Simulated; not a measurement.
# Simulated STM of W(310), part 2 of 2

Aim: Tersoff-Hamann images and vacuum spectra of W(310).

Plane-wave DFT, PBE-D3(BJ), built-in PAW (the session's first sound run).

So far. Step 2 (Relaxation): The work function of the upper face is 4.10 eV. Step 3 (Images and spectra): Over the biases and setpoints the corrugation runs from 0.20 to 1.1 Å.

### 5. Varying the input

Another changed input: it repeats the earlier run that gave the images with basis.ecutwfc to 500 eV and scf.algorithm to density_mixing; its output block differs too.

The input, input.yaml:

```yaml
crystal:
  lattice:
    - [3.16, 0.0, 0.0]
    - [-1.58, 4.9963987, 0.0]
    - [0.0, 0.0, 25.9935176655]
  atoms:
    - { symbol: W, position: [0.9, 0.8, 0.3270046059] }
    - { symbol: W, position: [0.2, 0.4, 0.3654480268] }
    - { symbol: W, position: [0.5, 0.0, 0.4038914477] }
    - { symbol: W, position: [0.7986599279, 0.5974327095, 0.4412775276] }
    - { symbol: W, position: [0.0978897294, 0.1960054949, 0.4805018713] }
    - { symbol: W, position: [0.3989409063, 0.7981230154, 0.5188784734] }
    - { symbol: W, position: [0.6994939829, 0.3994369511, 0.5567002961] }
    - { symbol: W, position: [-0.0026624502, -0.0048752472, 0.596219759] }
    - { symbol: W, position: [0.2956678104, 0.5922155724, 0.6347991694] }
    - { symbol: W, position: [0.6041960446, 0.2097658, 0.665660662] }
kpoints:
  mp_grid: { grid: [20, 12, 1] }
hamiltonian:
  xc: pbe
  dispersion: d3bj
scf:
  occupations: { method: fermi_dirac, width: 0.05 }
  convergence: { dr2_threshold: 1.0e-09 }
  n_extra_bands: 22
  algorithm: density_mixing
efield:
  axis: 3
  dipole_correction: true
  ramp_position: 0.97
  ramp_width: 0.06
output:
  band_densities: [{ e_range: [-1.0, 0] }, { e_range: [0, 1.0] }]
  write_potential: true
  write_density: true
  volumetric_format: npy
basis:
  ecutwfc: "500 eV"
```

The run is started by

```
> dft run input.yaml --threads 4 --pin off --max-ram 6144MiB --backend cpu --events-out ev --progress --plain --runs-dir out
```

Elapsed: 3.2 min, on 4 threads of AMD EPYC 7B13 (Zen 3), shared host; peak memory 5.6 GiB; 13 min of CPU time.

Numbers from this step:

- energy at zero smearing: -103845.7156 eV
- dipole along the normal: -0.002690 e·Å
- decay constant at +1 V: 0.9979 Å⁻¹
- step between the vacuum levels: 0.03083 eV

Tip height over the top atom over a1 and a2. Constant current at the density 5.732e-04 e/Å^3, sample bias -1 V.

Ten even steps from '_' (2.74 Å) to '@' (3.20 Å):
```
::::::::::::::....................::::::::::::::
............____________________................
________________________________________________
________________________________________________
________......................__________________
........::::::::::::::::::::....................
::::------------------------::::::::::::::::::::
==============================------------------
++++++++**************++++++++++++========++++++
**####################**************************
##%%%%%%%%%%%%%%%%%%%%##########################
%%%%@@@@@@@@@@@@@@%%%%%%%%%%%%##########%%%%%%%%
@@@@@@@@@@@@@@@@@@@@@@%%%%%%%%%%%%%%%%%%%%%%@@@@
@@@@@@@@@@@@@@@@@@@@@@%%%%%%%%%%%%%%%%%%%%@@@@@@
@@@@@@@@@@@@@@@@@@@@%%%%%%%%%%%%%%%%%%%%%%@@@@@@
@@@@@@@@@@@@@@%%%%%%%%################%%%%%%%%@@
%%%%%%%%%%%%%%########**************########%%%%
############******++++++++++++++++++********####
****++++++++++========--------========++++++++++
==========--------::::::::::::::--------========
```
Columns: a1 from 0 to 0.958; rows upwards: a2 from 0 to 0.95.

Tip height over the top atom over a1 and a2. Constant current at the density 1.448e-03 e/Å^3, sample bias +1 V.

Values in Å, 12 rows by 16 columns, each cell a mean:
```
2.93 2.94 2.95 2.97 2.99 3.00 3.01 3.02 3.01 3.01 2.99 2.98 2.96 2.94 2.93 2.93
2.70 2.72 2.74 2.77 2.79 2.80 2.81 2.81 2.81 2.79 2.77 2.75 2.72 2.70 2.69 2.69
2.48 2.50 2.54 2.56 2.59 2.60 2.61 2.60 2.59 2.57 2.53 2.51 2.47 2.45 2.44 2.45
2.40 2.42 2.44 2.46 2.47 2.48 2.47 2.47 2.45 2.44 2.41 2.40 2.38 2.37 2.37 2.38
2.53 2.53 2.53 2.53 2.53 2.53 2.53 2.53 2.53 2.53 2.53 2.53 2.53 2.53 2.53 2.53
2.72 2.71 2.70 2.70 2.69 2.70 2.70 2.71 2.73 2.74 2.75 2.76 2.76 2.76 2.75 2.74
2.95 2.93 2.92 2.92 2.92 2.93 2.94 2.95 2.97 2.98 2.99 2.99 2.99 2.99 2.98 2.96
3.10 3.09 3.08 3.08 3.09 3.09 3.11 3.12 3.13 3.14 3.15 3.15 3.14 3.14 3.12 3.11
3.20 3.19 3.19 3.19 3.20 3.21 3.22 3.23 3.24 3.25 3.25 3.25 3.24 3.23 3.22 3.21
3.23 3.23 3.23 3.24 3.25 3.26 3.27 3.28 3.29 3.29 3.29 3.28 3.28 3.27 3.25 3.24
3.20 3.20 3.21 3.22 3.23 3.24 3.25 3.26 3.26 3.26 3.26 3.25 3.24 3.23 3.22 3.21
3.11 3.12 3.12 3.13 3.15 3.16 3.17 3.18 3.18 3.18 3.17 3.16 3.15 3.14 3.12 3.12
```
Columns: a1 from 0 to 0.958; rows upwards: a2 from 0 to 0.95.

```
                                  quantity   this run  earlier run  difference
            work function, upper face (eV)      4.099        4.099     -7.8e-5
            work function, lower face (eV)      4.068        4.068      4.3e-5
             dipole along the normal (e·Å)  -0.002690    -0.002701      1.0e-5
              decay constant at -1 V (Å⁻¹)      1.108        1.108      5.0e-4
corrugation at -1 V, setpoint from 3 Å (Å)     0.4585       0.4579      6.0e-4
              decay constant at +1 V (Å⁻¹)     0.9979       0.9975      4.3e-4
corrugation at +1 V, setpoint from 3 Å (Å)     0.9459       0.9437      0.0022
```

Nothing in the table moves by 0.01 in its unit (for the dipole 0.5 % and 5e-5 e·Å).

### 6. Outcome

```yaml
work_function: 4.10 eV
filled_states_sample_bias_minus_0p3_v_setpoint_the_mean_density_at_3_a: corrugation 0.62 Å, highest 1.6 Å off the nearest upper atom (W)
filled_states_sample_bias_minus_0p3_v_setpoint_the_mean_density_at_4p5_a: corrugation 0.33 Å, highest 1.3 Å off the nearest upper atom (W)
filled_states_sample_bias_minus_1_v_setpoint_the_mean_density_at_3_a: corrugation 0.46 Å, highest 1.6 Å off the nearest upper atom (W)
filled_states_sample_bias_minus_1_v_setpoint_the_mean_density_at_4p5_a: corrugation 0.23 Å, highest 1.3 Å off the nearest upper atom (W)
filled_states_sample_bias_minus_2_v_setpoint_the_mean_density_at_3_a: corrugation 0.43 Å, highest 1.6 Å off the nearest upper atom (W)
filled_states_sample_bias_minus_2_v_setpoint_the_mean_density_at_4p5_a: corrugation 0.21 Å, highest 1.6 Å off the nearest upper atom (W)
empty_states_sample_bias_plus_0p3_v_setpoint_the_mean_density_at_3_a: corrugation 0.49 Å, highest over W
empty_states_sample_bias_plus_0p3_v_setpoint_the_mean_density_at_4p5_a: corrugation 0.20 Å, highest over W
empty_states_sample_bias_plus_1_v_setpoint_the_mean_density_at_3_a: corrugation 0.94 Å, highest over W
empty_states_sample_bias_plus_1_v_setpoint_the_mean_density_at_4p5_a: corrugation 0.51 Å, highest over W
empty_states_sample_bias_plus_2_v_setpoint_the_mean_density_at_3_a: corrugation 1.1 Å, highest over W
empty_states_sample_bias_plus_2_v_setpoint_the_mean_density_at_4p5_a: corrugation 0.55 Å, highest over W
```

In words: The bright spots lie over a site between the upper atoms in the filled states and over W in the empty states, with corrugations from 0.20 to 1.1 Å. Between 3 and 5 Å the density falls as exp(−2κz) with κ from 0.95 to 1.13 Å⁻¹, so the current drops by a factor of 6.7 to 9.6 per ångström. On this stepped face the corrugation is mostly the profile of the step. The Tersoff-Hamann model takes an s-wave tip and leaves out forces between tip and sample. The in-plane cell was held at the value typed in, not relaxed. Spin-orbit coupling is left out, which matters for the bands of elements this heavy.

[Logs are printed without paths, hosts, clocks, repeated set-up lines and the standing remarks that a program may print on its own settings, such as how far it seeks lower states.]

[Hosts, paths, dates, database ids (printed as entryN), source tags and the programs' standing remarks are cut or masked in the printed files.]
